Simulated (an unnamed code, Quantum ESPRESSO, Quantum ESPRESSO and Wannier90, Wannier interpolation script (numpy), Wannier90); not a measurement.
## free-standing square Fe monolayer, spacing 2.671 A: intrinsic Hall effects

Aim: the intrinsic anomalous Hall and Nernst conductivities of free-standing square Fe monolayer, spacing 2.671 A, and how far they are converged.

Main program and level: Quantum ESPRESSO and Wannier90; PBEsol, plane waves, spinors with spin–orbit coupling; Wannier interpolation.

### 1. The structure

The cell holds 1 atom: 1 Fe. Cell: a = 2.671 Å, b = 2.671 Å, c = 14.000 Å, α = 90.0°, β = 90.0°, γ = 90.0°. model lattice. Vacuum lies along c.

Coordinates:

```cif
data_structure
_symmetry_space_group_name_H-M 'P 1'
_symmetry_Int_Tables_number 1
_cell_length_a 2.6710
_cell_length_b 2.6710
_cell_length_c 14.0000
_cell_angle_alpha 90.000
_cell_angle_beta 90.000
_cell_angle_gamma 90.000
_cell_volume 99.88
loop_
_atom_site_label
_atom_site_type_symbol
_atom_site_fract_x
_atom_site_fract_y
_atom_site_fract_z
_atom_site_occupancy
Fe1 Fe 0.00000 0.00000 0.50000 1
```

 

### 2. SCF on spinors

Without spin–orbit coupling the anomalous Hall conductivity of a collinear magnet vanishes, so the run uses two-component states. It also sets the energy scale for the windows of the Wannier step. With the coupling on, the direction of the moments lowers the symmetry and decides which components may be finite.

Starting order: parallel moments, majority spin along (0.00, 0.00, 1.00).

The input, scf.in:

```
&control
  calculation = 'scf', prefix = 'w', outdir = './tmp', pseudo_dir = './pseudo'
/
&system
  ibrav = 0, nat = 1, ntyp = 1
  ecutwfc = 77
  occupations = 'smearing', smearing = 'mv', degauss = 0.009996
  nbnd = 29
  noncolin = .true., lspinorb = .true.
  starting_magnetization(1) = 0.262, angle1(1) = 0.0000, angle2(1) = 0.0000
/
&electrons
  conv_thr = 1e-09, mixing_beta = 0.4, mixing_mode = 'TF', electron_maxstep = 100
/
CELL_PARAMETERS angstrom
 2.67100000 0.00000000 0.00000000
 0.00000000 2.67100000 0.00000000
 0.00000000 0.00000000 14.00000000
ATOMIC_SPECIES
 Fe 1.0 Fe.upf
ATOMIC_POSITIONS crystal
 Fe 0.00000000 0.00000000 0.50000000
K_POINTS automatic
 8 8 1 0 0 0
```

The run is started by

```bash
OMP_NUM_THREADS=1 mpirun -n 2 pw.x -nk 2 -in scf.in > scf.out
```

The log of the run:

```text
[excerpt: banner, timings and solver notes left out]
Program PWSCF v.7.5 starts
     bravais-lattice index     =            0
     lattice parameter (alat)  =       5.0475  a.u.
     unit-cell volume          =     674.0194 (a.u.)^3
     number of atoms/cell      =            1
     number of atomic types    =            1
     number of electrons       =        16.00
     number of Kohn-Sham states=           29
     kinetic-energy cutoff     =      77.0000  Ry
     charge density cutoff     =     308.0000  Ry
     scf convergence threshold =      1.0E-09
     mixing beta               =       0.4000
     number of iterations used =            8  TF        mixing
     Exchange-correlation= PBESOL
                           (   1   4  10   8   0   0   0)
     Noncollinear calculation with spin-orbit
     celldm(1)=   5.047458  celldm(2)=   0.000000  celldm(3)=   0.000000
     celldm(4)=   0.000000  celldm(5)=   0.000000  celldm(6)=   0.000000
     crystal axes: (cart. coord. in units of alat)
               a(1) = (   1.000000   0.000000   0.000000 )
               a(2) = (   0.000000   1.000000   0.000000 )
               a(3) = (   0.000000   0.000000   5.241483 )
     reciprocal axes: (cart. coord. in units 2 pi/alat)
               b(1) = (  1.000000  0.000000  0.000000 )
               b(2) = (  0.000000  1.000000  0.000000 )
               b(3) = (  0.000000  0.000000  0.190786 )
     PseudoPot. # 1 for Fe read from file:
     ./pseudo/Fe.upf
     Pseudo is Norm-conserving + core correction, Zval = 16.0
     Generated using ONCVPSP code by D. R. Hamann
     atomic species   valence    mass     pseudopotential
     Fe               16.00     1.00000     Fe( 1.00)
     16 Sym. Ops., with inversion, found
   Cartesian axes
     site n.     atom                  positions (alat units)
         1        Fe     tau(   1) = (   0.0000000   0.0000000   2.6207413  )
     number of k points=    15  Marzari-Vanderbilt smearing, width (Ry)=  0.0100
                       cart. coord. in units 2pi/alat
        k(    1) = (   0.0000000   0.0000000   0.0000000), wk =   0.0156250
        k(    2) = (   0.0000000   0.1250000   0.0000000), wk =   0.0625000
        k(    3) = (   0.0000000   0.2500000   0.0000000), wk =   0.0625000
        k(    4) = (   0.0000000   0.3750000   0.0000000), wk =   0.0625000
        k(    5) = (   0.0000000  -0.5000000   0.0000000), wk =   0.0312500
        k(    6) = (   0.1250000   0.1250000   0.0000000), wk =   0.0625000
        k(    7) = (   0.1250000   0.2500000   0.0000000), wk =   0.1250000
        k(    8) = (   0.1250000   0.3750000   0.0000000), wk =   0.1250000
[... cut ...]
          k = 0.2500-0.5000 0.0000 (  7716 PWs)   bands (ev):
   -89.7415 -86.5193 -56.5516 -56.4816 -55.3888 -53.0113 -52.6026 -52.1406
    -4.5527  -4.4117  -4.2004  -3.8004  -3.3253  -2.0109  -1.7595  -1.1484
    -0.8941  -0.2237   1.1773   1.8010   1.9482   3.1905   5.3035   6.1026
     7.1333   7.3055   8.7073   8.7493   8.8446
          k = 0.3750 0.3750 0.0000 (  7704 PWs)   bands (ev):
   -89.7392 -86.5167 -56.5604 -56.4800 -55.4005 -53.0208 -52.6006 -52.1544
    -4.8494  -4.2251  -4.1055  -4.0683  -2.8045  -2.3726  -1.5014  -1.2821
    -0.1743  -0.1070   0.4982   1.3550   4.9969   5.4279   5.6820   6.0644
     7.8755   8.1508   8.2372   9.0527   9.3524
          k = 0.3750-0.5000 0.0000 (  7690 PWs)   bands (ev):
   -89.7375 -86.5148 -56.5673 -56.4788 -55.4081 -53.0287 -52.5991 -52.1630
    -4.9819  -4.2938  -4.1119  -4.0212  -2.5466  -2.4462  -1.5481  -1.3000
    -0.1129   0.2012   2.7647   2.8352   3.3679   3.6939   7.0328   7.9214
     8.5575   8.6157   8.8195   9.5239   9.8868
          k =-0.5000-0.5000 0.0000 (  7716 PWs)   bands (ev):
   -89.7358 -86.5131 -56.5741 -56.4779 -55.4159 -53.0364 -52.5979 -52.1719
    -5.1359  -4.2675  -4.2100  -3.9705  -2.5976  -2.1916  -1.4816  -1.4284
    -0.0358   0.8132   3.7471   3.8627   4.1604   4.2725   7.0544   8.1333
     8.5108   8.5475   8.8512   9.6876  10.0994
     the Fermi energy is    -1.3355 ev
!    total energy              =    -250.20330705 Ry
     estimated scf accuracy    <          3.3E-10 Ry
     smearing contrib. (-TS)   =      -0.00006528 Ry
     internal energy E=F+TS    =    -250.20324177 Ry
     The total energy is F=E-TS. E is the sum of the following terms:
     one-electron contribution =    -587.75231113 Ry
     hartree contribution      =     292.01079774 Ry
     xc contribution           =     -35.03343036 Ry
     ewald contribution        =      80.57170198 Ry
     total magnetization       =     0.00    -0.00     3.15 Bohr mag/cell
     absolute magnetization    =     3.26 Bohr mag/cell
     convergence has been achieved in  23 iterations
     XML data file, charge density, pseudopotentials, collected wavefunctions
     Called by init_run:
     Called by electrons:
     Called by c_bands:
     Called by *egterg:
     Called by h_psi:
                                        0.00s GPU  (     883 calls)
     General routines
     Parallel routines
=------------------------------------------------------------------------------=
   JOB DONE.
=------------------------------------------------------------------------------=
=------------------------------------------------------------------------------=
   JOB DONE.
=------------------------------------------------------------------------------=
```

Wall time 1.7 min (2 MPI ranks of Arm Neoverse V2, shared host); 3.3 min of CPU time.

Numbers from this step:

```
Fermi energy           : -1.335 eV
magnetization          : 0, 0, 3.15 μB
absolute magnetization : 3.26 μB
```

Spin moment in the sphere by atom:

| atom | x (μB) | y (μB) | z (μB) | size |
| --- | --- | --- | --- | --- |
| Fe1 | 0.00 | 0.00 | 3.12 | 3.12 |

The run ends ferromagnetic, in the typed pattern.

### 3. Reference path

A path that lies mostly off the mesh serves as the test of the interpolation.

The input, bands.in:

```
&control
  calculation = 'bands', prefix = 'w', outdir = './tmp', pseudo_dir = './pseudo', verbosity = 'low'
/
&system
  ibrav = 0, nat = 1, ntyp = 1
  ecutwfc = 77
  occupations = 'smearing', smearing = 'mv', degauss = 0.009996
  nbnd = 29
  noncolin = .true., lspinorb = .true.
  starting_magnetization(1) = 0.262, angle1(1) = 0.0000, angle2(1) = 0.0000
/
&electrons
  conv_thr = 1e-09, mixing_beta = 0.4, mixing_mode = 'TF', electron_maxstep = 100, diago_full_acc = .true.
/
CELL_PARAMETERS angstrom
 2.67100000 0.00000000 0.00000000
 0.00000000 2.67100000 0.00000000
 0.00000000 0.00000000 14.00000000
ATOMIC_SPECIES
 Fe 1.0 Fe.upf
ATOMIC_POSITIONS crystal
 Fe 0.00000000 0.00000000 0.50000000
K_POINTS crystal_b
4
 0.00000000 0.00000000 0.00000000 10
 0.00000000 0.50000000 0.00000000 10
 0.50000000 0.50000000 0.00000000 10
 0.00000000 0.00000000 0.00000000 10
```

The run is started by

```bash
OMP_NUM_THREADS=1 mpirun -n 2 pw.x -nk 2 -in bands.in > bands.out
```

The log of the run:

```text
[excerpt: banner, timings and solver notes left out]
[banner, memory and clock lines left out]
     bravais-lattice index     =            0
     lattice parameter (alat)  =       5.0475  a.u.
     unit-cell volume          =     674.0194 (a.u.)^3
     number of atoms/cell      =            1
     number of atomic types    =            1
     number of electrons       =        16.00
     number of Kohn-Sham states=           29
     kinetic-energy cutoff     =      77.0000  Ry
     charge density cutoff     =     308.0000  Ry
     Exchange-correlation= PBESOL
[...]
-1.2235  -0.9095  -0.8744  -0.3069  -0.0289   0.5215   2.4325   2.5206
     3.5510   3.5631   3.9613   4.1462   7.0046
          k = 0.0000 0.0000 0.0000 (  7605 PWs)   bands (ev):
   -89.7586 -86.5382 -56.4934 -56.4776 -55.3070 -52.9259 -52.6172 -52.0479
    -6.4378  -5.8344  -4.8110  -4.5226  -3.4097  -3.3446  -2.9885  -2.3830
    -1.2608  -1.0410  -0.7533  -0.3071  -0.2446   0.5681   2.3301   2.4208
     3.4409   3.4476   3.8611   4.0510   6.8938
     XML data file, pseudopotentials, collected wavefunctions
                                        0.00s GPU  (     767 calls)
                                        0.00s GPU  (     767 calls)
```

It took 62 s on 2 MPI ranks; 2.1 min of CPU time.

### 4. Non-self-consistent run

This interface needs every point of a uniform mesh, without symmetry, and many empty states for the outer window.

The input, nscf.in:

```
&control
  calculation = 'nscf', prefix = 'w', outdir = './tmp', pseudo_dir = './pseudo', verbosity = 'low'
/
&system
  ibrav = 0, nat = 1, ntyp = 1
  ecutwfc = 77
  occupations = 'smearing', smearing = 'mv', degauss = 0.009996
  nbnd = 89
  noncolin = .true., lspinorb = .true.
  starting_magnetization(1) = 0.262, angle1(1) = 0.0000, angle2(1) = 0.0000
  nosym = .true., noinv = .true.
/
&electrons
  conv_thr = 1e-09, mixing_beta = 0.4, mixing_mode = 'TF', electron_maxstep = 100, diago_full_acc = .true.
/
CELL_PARAMETERS angstrom
 2.67100000 0.00000000 0.00000000
 0.00000000 2.67100000 0.00000000
 0.00000000 0.00000000 14.00000000
ATOMIC_SPECIES
 Fe 1.0 Fe.upf
ATOMIC_POSITIONS crystal
 Fe 0.00000000 0.00000000 0.50000000
K_POINTS crystal
25
 0.0000000000 0.0000000000 0.0000000000 0.04000000
 0.0000000000 0.2000000000 0.0000000000 0.04000000
 0.0000000000 0.4000000000 0.0000000000 0.04000000
 ... (the rest of the uniform mesh)
```

The run is started by

```bash
OMP_NUM_THREADS=1 mpirun -n 2 pw.x -nk 2 -in nscf.in > nscf.out
```

The log of the run:

```text
[excerpt: banner, timings and solver notes left out]
[banner, memory and clock lines left out]
     bravais-lattice index     =            0
     lattice parameter (alat)  =       5.0475  a.u.
     unit-cell volume          =     674.0194 (a.u.)^3
     number of atoms/cell      =            1
     number of atomic types    =            1
     number of electrons       =        16.00
     number of Kohn-Sham states=           89
     kinetic-energy cutoff     =      77.0000  Ry
     charge density cutoff     =     308.0000  Ry
[...]
20.6408  20.7144  20.9191  20.9702  21.2545  21.2902  21.3332  21.3548
    21.4004  21.4136  21.4954  21.6581  22.5368  23.0419  25.0624  25.5920
    25.7948  26.0407  26.3026  26.3713  26.4460  26.4804  26.5985  26.7437
    26.8901  26.9317  28.0331  28.4054  28.7367  28.8842  29.1422  29.2010
    29.6948
     the Fermi energy is    -1.3428 ev
     (compare with:    -1.3355 eV, computed in scf)
     XML data file, pseudopotentials, collected wavefunctions
                                        0.00s GPU  (     595 calls)
                                        0.00s GPU  (     595 calls)
```

It took 3.7 min on 2 MPI ranks.

### 5. The interface to Wannier90

Overlaps between neighbouring points give spreads and the position operator; the spin matrices serve the spin current.

The input, pw2wan.in:

```
&inputpp
  outdir = './tmp', prefix = 'w', seedname = 'w'
  write_mmn = .true., write_amn = .true., write_spn = .true., spn_formatted = .true.
/
```

The run is started by

```bash
OMP_NUM_THREADS=1 mpirun -n 2 pw2wannier90.x -in pw2wan.in > pw2wannier90.out
```

The log of the run:

```text
[excerpt: banner, timings and solver notes left out]
[banner, memory and clock lines left out]
     Reading nscf_save data
     ./tmp/w.save/
     IMPORTANT: XC functional enforced from input :
     Exchange-correlation= PBESOL
                           (   1   4  10   8   0   0   0)
     Any further DFT definition will be discarded
     Please, verify this is what you really want
     Reading collected, re-writing distributed wavefunctions
      Spin CASE ( non-collinear )
  Wannier mode is: standalone
  -----------------
  *** Reading nnkp
  -----------------
[...]
0.000000    0.000000    2.620741  1  1  1    1.000000
[... cut ...]
  *** Compute  A projections
  Number of local k points =       25
  AMN calculated
  ---------------
  *** Compute  M
  ---------------
  Number of local k points =       25
  MMN calculated
  ------------------
  *** Compute  Spin
  ------------------
  Number of local k points =       25
  SPIN calculated
  *** Orbital terms are not computed
  *** SHC terms are not computed
  ----------------
  *** Write bands
  ----------------
  *** Plot info is not printed
  *** Parity info is not printed
  ------------
  *** Stop pp
  ------------
     Internal routines:
     Internal routines:
```

Run time: 33 s. Hardware: 2 MPI ranks.

### 6. Wannier90

Wannier90 first disentangles the subspace, then fixes the gauge.

The input, w.win:

```
num_wann = 18
num_bands = 81
exclude_bands = 1-8
dis_win_max = 25.87
dis_froz_max = 1.66
dis_num_iter = 200
dis_conv_tol = 1e-7
dis_mix_ratio = 0.8
num_iter = 200
conv_tol = 1e-6
conv_window = 4
num_print_cycles = 50
guiding_centres = true
spinors = true
spn_formatted = true
write_u_matrices = true
begin projections
f=0.000000,0.000000,0.500000:s;p;d
end projections
begin unit_cell_cart
ang
 2.67100000 0.00000000 0.00000000
 0.00000000 2.67100000 0.00000000
 0.00000000 0.00000000 14.00000000
end unit_cell_cart
begin atoms_frac
Fe 0.00000000 0.00000000 0.50000000
end atoms_frac
mp_grid = 5 5 1
begin kpoints
 0.0000000000 0.0000000000 0.0000000000
 0.0000000000 0.2000000000 0.0000000000
 0.0000000000 0.4000000000 0.0000000000
 ... (the rest of the uniform mesh)
end kpoints
```

The run is started by

```bash
OMP_NUM_THREADS=1 mpirun -n 2 wannier90.x w > wannier90.out
```

The log of the run:

```text
[excerpt: banners, tables of k-points and intermediate centres left out]
                                    SYSTEM
                                    ------
                              Lattice Vectors (Ang)
                    a_1     2.671000   0.000000   0.000000
                    a_2     0.000000   2.671000   0.000000
                    a_3     0.000000   0.000000  14.000000
                   Unit Cell Volume:      99.87937  (Ang^3)
                        Reciprocal-Space Vectors (Ang^-1)
                    b_1     2.352372   0.000000   0.000000
                    b_2     0.000000   2.352372   0.000000
                    b_3     0.000000   0.000000   0.448799
 *----------------------------------------------------------------------------*
 |   Site       Fractional Coordinate          Cartesian Coordinate (Ang)     |
 +----------------------------------------------------------------------------+
 | fe   1   0.00000   0.00000   0.50000   |    0.00000   0.00000   7.00000    |
 *----------------------------------------------------------------------------*
                                ------------
                                K-POINT GRID
                                ------------
             Grid size =  5 x  5 x  1      Total points =   25
 *---------------------------------- MAIN ------------------------------------*
 |  Number of Wannier Functions               :                18             |
 |  Number of Objective Wannier Functions     :                18             |
 |  Number of input Bloch states              :                81             |
 |  Output verbosity (1=low, 5=high)          :                 1             |
[... cut ...]
 +---------------------------------------------------------------------+<-- DIS
[... further iterations ...]
             <<<      Delta < 1.000E-07  over  3 iterations     >>>
             <<< Disentanglement convergence criteria satisfied >>>
        Final Omega_I    15.61421976 (Ang^2)
 +----------------------------------------------------------------------------+
 Writing checkpoint file w.chk... done
 *------------------------------- WANNIERISE ---------------------------------*
[... further iterations ...]
 Initial State
[... further iterations ...]
    100    -0.218E-01     0.2243814039       20.2421814916       1.47  <-- CONV
    150    -0.525E-02     0.0855071677       19.7170565441       1.67  <-- CONV
    200    -0.110E-03     0.0116375456       19.5992876333       1.86  <-- CONV
 Final State
  WF centre and spread    1  ( -0.009188, -0.007990, -6.085483 )     1.53089795
  WF centre and spread    2  ( -0.000688, -0.003997,  6.029726 )     1.46200169
  WF centre and spread    3  ( -0.004555, -0.004447,  6.084001 )     1.54289824
  WF centre and spread    4  ( -0.000041,  0.002737, -6.027394 )     1.46355166
  WF centre and spread    5  (  0.375733, -0.358962, -6.997757 )     1.26926054
  WF centre and spread    6  (  0.408088, -0.410132,  6.999293 )     1.30337901
  WF centre and spread    7  ( -0.360035,  0.374217, -6.998693 )     1.26860887
  WF centre and spread    8  ( -0.406971,  0.411326,  6.993961 )     1.30321891
  WF centre and spread    9  ( -0.363616, -0.366370,  6.998397 )     1.26409938
  WF centre and spread   10  ( -0.410957, -0.406985,  6.999828 )     1.30317568
  WF centre and spread   11  (  0.002421,  0.000005,  6.996780 )     0.52491180
  WF centre and spread   12  (  0.000165,  0.000030, -6.994646 )     0.66108487
  WF centre and spread   13  (  0.000012,  0.002200,  6.996980 )     0.52489251
  WF centre and spread   14  ( -0.000001,  0.000328, -6.994291 )     0.66108780
  WF centre and spread   15  ( -0.008315, -0.007511, -6.999860 )     0.45199170
  WF centre and spread   16  ( -0.000429, -0.000884,  6.999985 )     0.48769597
  WF centre and spread   17  (  0.368741,  0.369911, -6.995088 )     1.27323548
  WF centre and spread   18  (  0.410840,  0.407741,  6.993509 )     1.30329559
  Sum of centres and spreads (  0.001204,  0.001217, 13.999247 )    19.59928763
         Spreads (Ang^2)       Omega I      =    15.614219759
        ================       Omega D      =     0.011825617
                               Omega OD     =     3.973242257
    Final Spread (Ang^2)       Omega Total  =    19.599287633
 Writing checkpoint file w.chk... done
 *---------------------------------------------------------------------------*
 |                               PLOTTING                                    |
 *---------------------------------------------------------------------------*
 *===========================================================================*
 *===========================================================================*
 All done: wannier90 exiting
```

Read from the output:

- gauge-invariant spread: 15.61 Å²
- diagonal spread: 0.01183 Å²
- off-diagonal spread: 3.973 Å²
- total spread: 19.60 Å²

(Continued in part 2 of 2.)

[Logs and program files are shortened in this print: banners, set-up blocks, solver, clock and traceback lines can be left out without a mark of their own.]

[Logs are printed without paths, hosts, clocks, repeated set-up lines and the standing remarks that a program may print on its own settings, such as how far it seeks lower states.]

[Hosts, paths, dates, database ids (printed as entryN), source tags and the programs' standing remarks are cut or masked in the printed files.]

[Where a cell is said to come from a database of computed structures, the database is the Materials Project.]

[Lattice constants of own cells that a recipe calls measured were typed without a cited source.]
